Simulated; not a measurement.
## Band gap of SnSO (1T monolayer (Janus)) from density functionals to GW

Wanted: a ladder of band gaps for SnSO (1T monolayer (Janus)), cheapest first.

Method: density functionals, hybrids and G0W0, plane waves, PAW.

## Step 1: The structure

The cell holds 3 atoms: 1 Sn, 1 O and 1 S. Its edges and angles: a = 3.463 Å, b = 3.463 Å, c = 28.200 Å, α = 90.0°, β = 90.0°, γ = 120.0°. Vacuum lies along c.

The structure was relaxed with PBE. The runs that relaxed it are not among those shown. The Coulomb interaction is cut off across the vacuum.

## Step 2: PBE on the 6×6×1 mesh

Levels along a band path, at the cheap level, show where the edges lie and whether the meshes to come will hold them.

This step: DFT, PBE, plane waves, PAW; PAW set soft_1.

Contents of input.yaml:

```yaml
crystal:
  lattice:
    - [3.4627542036, 0.0, 0.0]
    - [-1.7313771018, 2.9988331074, 0.0]
    - [0.0, 0.0, 28.2]
  atoms:
    - { symbol: Sn, position: [0.0, 0.0, 0.5105366103] }
    - { symbol: O, position: [0.3333333333, 0.6666666667, 0.5439475184] }
    - { symbol: S, position: [0.6666666667, 0.3333333333, 0.4560524816] }
  periodic: [true, true, false]
kpoints:
  mp_grid: { grid: [6, 6, 1] }
  band_path:
    path:
      - [0, 0, 0]
      - [0.5, 0, 0]
      - [0.3333333333333, 0.3333333333333, 0]
      - [0, 0, 0]
    npoints: 10
hamiltonian:
  xc: pbe
  pseudopotentials: { kind: paw, paw: { folder: soft_1 } }
scf:
  occupations: { method: fermi_dirac, width: 0.02 }
  n_extra_bands: 5
output:
  eigenvalues: true
  write_density: true
  write_potential: true
  elf: true
  volumetric_format: npy
```

Run with:

```console
$ dft run input.yaml --threads 4 --pin off --max-ram 17510MiB --backend cpu --events-out ev --progress --plain --runs-dir out
```

Numbers of over 12 decimals in the logs are rounded to 6 here.

The log of the run:

```text
scf.n_extra_bands = 5 over 13 filled bands (N_el = 26.0): the run solves 18 bands
Engine: dft, aarch64-unknown-linux-gnu
Pseudopotentials: kind: paw
Pseudopotential: Sn, paw, valence charge 14, recommended cutoff 420 eV (normal), soft_1/Sn.paw
Pseudopotential: O, paw, valence charge 6, recommended cutoff 420 eV (normal), soft_1/O.paw
Pseudopotential: S, paw, valence charge 6, recommended cutoff 420 eV (normal), soft_1/S.paw
Functional definition: PBE
  parameter kappa = 0.804
  parameter beta = 0.066725
  exchange = pbe_x(kappa = kappa, mu = beta*pi^2/3)
  correlation = pbe_c(beta = beta)
Crystal: 3 atoms, lattice volume = 292.835 Å³
Basis set: ecut = 420 eV, 5741 PW (Γ)
Bands: 18, of which v1, the nominal top of the filled ones, is band 13 counted from 1 (12 counted from 0)
Symmetry: 6 space group operations
Space group: P3m1 (ITA 156), of the structure as read, at distance tolerance 6.6e-5 Å
k-points: 7 of 36 (time reversal used)
Non-local potential: Sn, projectors of the file, l = 0: 2, l = 1: 2, l = 2: 2, l = 3: 1
Non-local potential: O, projectors of the file, l = 0: 2, l = 1: 2, l = 2: 1
Non-local potential: S, projectors of the file, l = 0: 2, l = 1: 2, l = 2: 1
PAW form: soft (Blöchl's): semilocal exchange-correlation on the pseudo side does not see the compensation charge
PAW one-centre angular grid: Sn, 590 points (default); XC on 64 Gauss nodes
PAW one-centre angular grid: O, 110 points (default); XC on 64 Gauss nodes
PAW one-centre angular grid: S, 110 points (default); XC on 64 Gauss nodes
Initial density: superposition of atomic densities (neutral atoms: chi_scale 0, normalization atom)
Initial wavefunctions: pseudopotential atomic-orbital guess
Functional: x = pbe(κ = 0.804, μ = 0.219515), c = pbe(β = 0.066725)
SCF iter   1: F=—  HF=-7495.523143 eV  |F-HF|=—  |Δ(HF+E_count)|=         —  Δρ=4.68e-2  dr2=7.49e0  ethr=3.10e-3  ⟨swp⟩=16.6  Hψ=1319  notcnv=0
preconditioner: auto → none  [insulator: Δε(μ)=1.372 eV  Ē_g=17.630 eV  σ=0.020 eV  W_gap=1.00  n_scr=16 (ndim 8)  ℏωp=11.1 eV  f_vac=0.778  D(μ)=0.00/eV (n_scr^D=0)  ε∞_Penn≈1.4]
SCF iter   2: F=—  HF=-7495.299414 eV  |F-HF|=—  |Δ(HF+E_count)|=   2.24e-1  Δρ=5.69e-2  dr2=1.23e1  ethr=3.10e-3  ⟨swp⟩=5.6  Hψ=467  notcnv=0  defer=7
SCF iter   3: F=—  HF=-7493.948855 eV  |F-HF|=—  |Δ(HF+E_count)|=    1.35e0  Δρ=1.40e-2  dr2=2.93e0  ethr=3.10e-3  ⟨swp⟩=5.9  Hψ=443  notcnv=0  defer=6
SCF iter   4: F=—  HF=-7493.600596 eV  |F-HF|=—  |Δ(HF+E_count)|=   3.48e-1  Δρ=8.12e-3  dr2=1.91e-1  ethr=3.10e-3  ⟨swp⟩=3.7  Hψ=220  notcnv=0  defer=6
SCF iter   5: F=—  HF=-7493.587462 eV  |F-HF|=—  |Δ(HF+E_count)|=   1.31e-2  Δρ=3.20e-3  dr2=3.90e-2  ethr=7.35e-4  ⟨swp⟩=4.6  Hψ=350  notcnv=0  defer=6
SCF iter   6: F=—  HF=-7493.581998 eV  |F-HF|=—  |Δ(HF+E_count)|=   5.46e-3  Δρ=1.10e-3  dr2=5.68e-3  ethr=1.50e-4  ⟨swp⟩=4.1  Hψ=275  notcnv=0  defer=6
SCF iter   7: F=—  HF=-7493.581289 eV  |F-HF|=—  |Δ(HF+E_count)|=   7.08e-4  Δρ=2.02e-4  dr2=1.65e-4  ethr=2.19e-5  ⟨swp⟩=3.9  Hψ=260  notcnv=0  defer=6
SCF iter   8: F=—  HF=-7493.581328 eV  |F-HF|=—  |Δ(HF+E_count)|=   3.84e-5  Δρ=4.59e-5  dr2=7.78e-6  ethr=6.35e-7  ⟨swp⟩=3.4  Hψ=267  notcnv=0  defer=6
SCF iter   9: F=—  HF=-7493.581379 eV  |F-HF|=—  |Δ(HF+E_count)|=   5.16e-5  Δρ=1.43e-5  dr2=1.41e-6  ethr=2.99e-8  ⟨swp⟩=3.1  Hψ=266  notcnv=0  defer=6
SCF iter  10: F=—  HF=-7493.581379 eV  |F-HF|=—  |Δ(HF+E_count)|=   1.95e-7  Δρ=4.31e-6  dr2=1.82e-7  ethr=5.42e-9  ⟨swp⟩=2.6  Hψ=217  notcnv=0  defer=6
SCF iter  11: F=-7493.581379 eV  HF=-7493.581379 eV  |F-HF|=2.97e-9  |Δ(HF+E_count)|=   3.41e-8  Δρ=1.23e-6  dr2=3.61e-9  ethr=3.85e-10  ⟨swp⟩=15.3  Hψ=594  notcnv=0
SCF 1 converged in 11 iterations: F = -7493.581379 eV  dr2 = 3.61e-9
[...]
NSCF: frozen V_eff on 31 k-points
WARN: The output density's exchange-correlation potential varies sharply where the density is thin. Do not read a vacuum level from v_tot or v_xc, or from such a field of the output density. On a cell that repeats whose density bears no net charge and no dipole along the vacuum's axis use v_es (v_loc + v_h of the components); under efield.dipole_correction with no amplitude use v_es + v_field, which holds any externa [...]
SCF converged after 11 iterations
Free energy (F): -7493.581379 eV
Harris-Foulkes:  -7493.581379 eV  (|F-HF|=2.97e-9)
Internal energy: -7493.581379 eV  (E = F + TS)
E sigma→0 (E₀):  -7493.581379 eV
Fermi energy:    -5.942325 eV
--- Per-component energies (eV) ---
  E_band       = -474.321706
  E_kinetic    = 441.253049
  E_local      = -36289.032871  (includes V_loc(G=0)·N_el)
  E_nonlocal   = 231.877568
  E_hartree    = 17887.031126
  E_xc         = -284.884034
  E_vxc        = -252.578436  (∫ρ·V_xc dr)
  E_paw        = -5143.145916  (= ΣΔE_a)
  E_vpaw       = -379.905021  (= ΣTr[D̂ρ^β])
  E_aug_tail   = 0.001015  (compensation charges beyond the density's cutoff)
  E_ewald      = 15663.318683
  E_smearing   = -0.000000  (= −TS)
  E_closure    = 0.000000  (closes the sum)
  Σ components = -7493.581379   (vs F -7493.581379, Δ=0.00e0)
--- Band table (eV; the first three rows and the last of 7) ---
  k-point 0: bands = [... 9 lower, -9.0106, -7.9746, -6.3767, -6.3767, -5.5218, -1.7730 (-1.7730°), -0.4259 (-0.4306°), -0.2252, ... 1 higher]
  k-point 1: bands = [... 9 lower, -9.2872, -7.8901, -7.6725, -6.5983, -4.6407, -1.5036 (-1.5035°), -0.1905 (-0.1917°), 0.2080, ... 1 higher]
  k-point 2: bands = [... 9 lower, -9.8118, -8.8375, -7.6090, -6.9280, -4.1490, -1.8036, 0.1937 (0.1937°), 1.2478, ... 1 higher]
  k-point 6: bands = [... 9 lower, -10.3908, -10.0076, -7.8067, -7.3797, -3.4369, -0.3365, 0.5569, 0.7769, ... 1 higher]
  ° read free of the cell's end (the report's vacuum.weakly_bound_levels)
```

Elapsed: 4.2 s, on 4 threads of Arm Neoverse V1, shared host; peak memory 0.48 GiB.

Reading the cycles: dr2 is the Hartree energy of the density residual (eV), the measure of convergence; HF is the Harris–Foulkes estimate of the energy, which meets the free energy F at convergence.

Numbers from this step:

- filled bands: 13
- gap: 0.8549 eV
- valence top at: Γ
- conduction bottom at: Γ
- least direct gap: 0.8549 eV
- cell height: 28.20 Å
- thickness between outer atoms: 2.479 Å
- ionisation potential (top face): 6.432 eV
- electron affinity (top face): 5.577 eV

The gap is direct, at Γ.

## Step 3: PBE+SOC on the 9×9×1 mesh

The many-body steps leave out spin-orbit coupling, so its effect is taken from a two-component run, with twice the bands.

This step: DFT, PBE with spin-orbit coupling, plane waves, PAW; PAW set soft_1.

Edit input.yaml of step 2 so:

```diff
@@ -11,3 +11,3 @@
 kpoints:
-  mp_grid: { grid: [6, 6, 1] }
+  mp_grid: { grid: [9, 9, 1] }
   band_path:
@@ -21,11 +21,10 @@
   xc: pbe
-  pseudopotentials: { kind: paw, paw: { folder: soft_1 } }
+  pseudopotentials: { kind: paw_fr, paw: { folder: soft_1 } }
 scf:
   occupations: { method: fermi_dirac, width: 0.02 }
-  n_extra_bands: 5
+  n_extra_bands: 10
+magnetization:
+  noncollinear: true
+  spin_orbit: true
 output:
   eigenvalues: true
-  write_density: true
-  write_potential: true
-  elf: true
-  volumetric_format: npy
```

The log of the run:

```text
[...]
non-collinear run that drives no moment, with spin-orbit: no starting moment large enough to seed its density (crystal.atoms[].spin), no starting occupations that ask for one, no magnetisation constraint and no magnetic field, so the semilocal B_xc is pinned to zero
Crystal: 3 atoms, lattice volume = 292.835 Å³
Basis set: ecut = 420 eV, 5741 PW (Γ)
Bands: 36, of which v1, the nominal top of the filled ones, is band 26 counted from 1 (25 counted from 0)
Symmetry: 6 space group operations + 6 with time reversal
[...]
k-points: 12 of 81 (time reversal used)
Projection manifold: j_resolved (fully-relativistic pseudo-atomic orbitals)
[...]
SCF iter   1: F=—  HF=-7497.660064 eV  |F-HF|=—  |Δ(HF+E_count)|=         —  Δρ=4.67e-2  dr2=7.48e0  dr2_m=0.00e0 (ungated)  ethr=3.10e-3  |M|=0.00e0 ∫|m|=0.00e0 μB  |m|>n=0.0e0 m-floor=0.0e0 τ_xc=0.0e0  β_m=0.30  ⟨swp⟩=17.6  Hψ=4264  notcnv=0
[...]
Absolute magnetization: 0.0000 μB (∫|m|)
  site 0: m = (+0.0000, +0.0000, +0.0000) μB, |m| = 0.0000 μB  (R = 0.91 Å)
  site 1: m = (+0.0000, +0.0000, +0.0000) μB, |m| = 0.0000 μB  (R = 0.91 Å)
  site 2: m = (+0.0000, +0.0000, +0.0000) μB, |m| = 0.0000 μB  (R = 1.04 Å)
Free energy (F): -7495.724900 eV
[...]
Internal energy: -7495.724900 eV  (E = F + TS)
E sigma→0 (E₀):  -7495.724900 eV
Fermi energy:    -5.932117 eV
[...]
--- Band table (eV; the first three rows and the last of 12) ---
  k-point 0: bands = [... 22 lower, -6.4333, -6.4333, -6.3424, -6.3424, -5.5221, -5.5221, -1.8054 (-1.8054°), -1.8054 (-1.8054°), ... 6 higher]
  k-point 1: bands = [... 22 lower, -7.1583, -7.1293, -6.4957, -6.4937, -5.0795, -5.0307, -1.5086 (-1.5086°), -1.3358 (-1.3358°), ... 6 higher]
  k-point 2: bands = [... 22 lower, -7.7085, -7.7041, -6.7274, -6.7249, -4.2887, -4.2641, -1.9047, -1.6788, ... 6 higher]
  k-point 11: bands = [... 22 lower, -7.8211, -7.7999, -7.3847, -7.3839, -3.4403, -3.4327, -0.5211, -0.2163, ... 6 higher]
  ° read free of the cell's end (the report's vacuum.weakly_bound_levels)
[key lines of the parts left out:]
SCF converged after 10 iterations
Magnetization: |M| = 0.0000 μB,  M = (+0.0000, +0.0000, +0.0000) μB
```

It took 26 s on 4 threads; peak memory 1.1 GiB; 99 s of CPU time.

Numbers from this step:

| Property | Result |
| --- | --- |
| filled bands | 26 |
| gap | 0.8204 eV |
| valence top at | Γ |
| conduction bottom at | Γ |
| least direct gap | 0.8204 eV |
| cell height | 28.20 Å |
| thickness between outer atoms | 2.479 Å |
| ionisation potential (top face) | 6.400 eV |
| electron affinity (top face) | 5.579 eV |

The gap stands −0.03 eV against PBE.

## Step 4: HSE06 on the 6×6×1 mesh

HSE06 mixes in a quarter of exact exchange at short range. Exchange couples all pairs of k points, which makes a full band path dear, so levels are read on the mesh and at chosen points.

This step: DFT, HSE06, plane waves, PAW; PAW set soft_1.

input.yaml, the sections that differ from step 3:

```yaml
kpoints:
  mp_grid: { grid: [6, 6, 1] }
  band_path:
    path: [[0.0, 0.0, 0.0], [0.5, 0.0, 0.0], [0.3333333333, 0.3333333333, 0.0]]
    npoints: 1
hamiltonian:
  xc: hse06
  pseudopotentials: { kind: paw, paw: { folder: soft_1 } }
scf:
  occupations: { method: fixed }
  n_extra_bands: 5
  convergence: { dr2_threshold: 1.0e-10 }
# crystal, output: as in step 3
# magnetization: removed
```

The log of the run:

```text
[...]
davidson cushion auto → on  (no smearing: the cushion is to keep the highest requested band from converging to the state above it; pin scf.eigensolver.cushion to override)
Crystal: 3 atoms, lattice volume = 292.835 Å³
Basis set: ecut = 420 eV, 5741 PW (Γ)
Bands: 18, of which v1, the nominal top of the filled ones, is band 13 counted from 1 (12 counted from 0)
Symmetry: 6 space group operations
[...]
k-points: 7 of 36 (time reversal used)
[...]
k-point 0: bands = [... 9 lower, -10.0521, -9.0734, -7.0147, -7.0147, -5.2809, -1.3648, -0.2793, -0.1254, ... 1 higher]
  k-point 1: bands = [... 9 lower, -10.3466, -8.8333, -8.5277, -7.2590, -4.3246, -1.0607, 0.0202, 0.3448, ... 1 higher]
  k-point 2: bands = [... 9 lower, -10.9053, -9.8814, -8.5611, -7.6321, -3.7653, -1.3759, 0.6499, 1.4859, ... 1 higher]
  k-point 6: bands = [... 9 lower, -11.5971, -11.0398, -8.8679, -8.1303, -2.9434, 0.1784, 1.2069, 1.4239, ... 1 higher]
  the weakly bound empty levels are not read free of the cell's end (exact_exchange)
[key lines of the parts left out:]
Free energy (F): -7497.882179 eV
Fermi energy:    -7.014749 eV
```

Elapsed: 58 s, on 4 threads; peak memory 3.6 GiB.

Numbers from this step:

| Quantity | Value |
| --- | --- |
| gap | 1.734 eV |
| valence top at | Γ |
| conduction bottom at | Γ |
| least direct gap | 1.734 eV |
| ionisation potential (top face) | 7.043 eV |
| electron affinity (top face) | 5.309 eV |

The gap stands +0.88 eV against PBE.

## Step 5: PBE0 on the 6×6×1 mesh

PBE0 differs from HSE06 by long-range exchange, so the pair shows what that tail is worth.

This step: DFT, PBE0, plane waves, PAW; PAW set soft_1.

Edit input.yaml of step 4 so:

```diff
@@ -16,3 +16,3 @@
 hamiltonian:
-  xc: hse06
+  xc: pbe0
   pseudopotentials: { kind: paw, paw: { folder: soft_1 } }
@@ -21,4 +21,7 @@
   n_extra_bands: 5
-  convergence: { dr2_threshold: 1.0e-10 }
 output:
   eigenvalues: true
+  write_density: true
+  write_potential: true
+  elf: true
+  volumetric_format: npy
```

The log of the run:

```text
[...]
Crystal: 3 atoms, lattice volume = 292.835 Å³
Basis set: ecut = 420 eV, 5741 PW (Γ)
Bands: 18, of which v1, the nominal top of the filled ones, is band 13 counted from 1 (12 counted from 0)
Symmetry: 6 space group operations
[...]
k-points: 7 of 36 (time reversal used)
[...]
k-point 0: bands = [... 9 lower, -10.4413, -9.4791, -7.3862, -7.3862, -4.9538, -1.0249, -0.0937, 0.0207, ... 1 higher]
  k-point 1: bands = [... 9 lower, -10.7406, -9.2333, -8.9197, -7.6330, -3.9779, -0.7083, 0.2431, 0.5037, ... 1 higher]
  k-point 2: bands = [... 9 lower, -11.3051, -10.2909, -8.9575, -8.0111, -3.4080, -1.0231, 0.9956, 1.7146, ... 1 higher]
  k-point 6: bands = [... 9 lower, -12.0190, -11.4540, -9.2727, -8.5183, -2.5674, 0.5467, 1.5815, 1.8003, ... 1 higher]
  the weakly bound empty levels are not read free of the cell's end (exact_exchange)
[key lines of the parts left out:]
Free energy (F): -7497.419277 eV
Fermi energy:    -7.386201 eV
```

Run time: 56 s. Hardware: 4 threads; peak memory 3.6 GiB.

This step gave:

| Quantity | Value |
| --- | --- |
| gap | 2.432 eV |
| valence top at | Γ |
| conduction bottom at | Γ |
| least direct gap | 2.432 eV |
| ionisation potential (top face) | 7.416 eV |
| electron affinity (top face) | 4.984 eV |

The gap stands +1.58 eV against PBE.

(Continued in part 2 of 2.)

[Paths, hosts, dates, memory and timing lines, banners, echoed tables and standing remarks are left out of the program output.]

[Logs are printed without paths, hosts, clocks, repeated set-up lines and the standing remarks that a program may print on its own settings, such as how far it seeks lower states.]

[Runs of the session that timed out or met a known fault of the program may be left out.]

[Cells called generated may have been cut or substituted from an entry of the Crystallography Open Database or the Materials Project.]

[Hosts, paths, dates, database ids (printed as entryN), source tags and the programs' standing remarks are cut or masked in the printed files.]
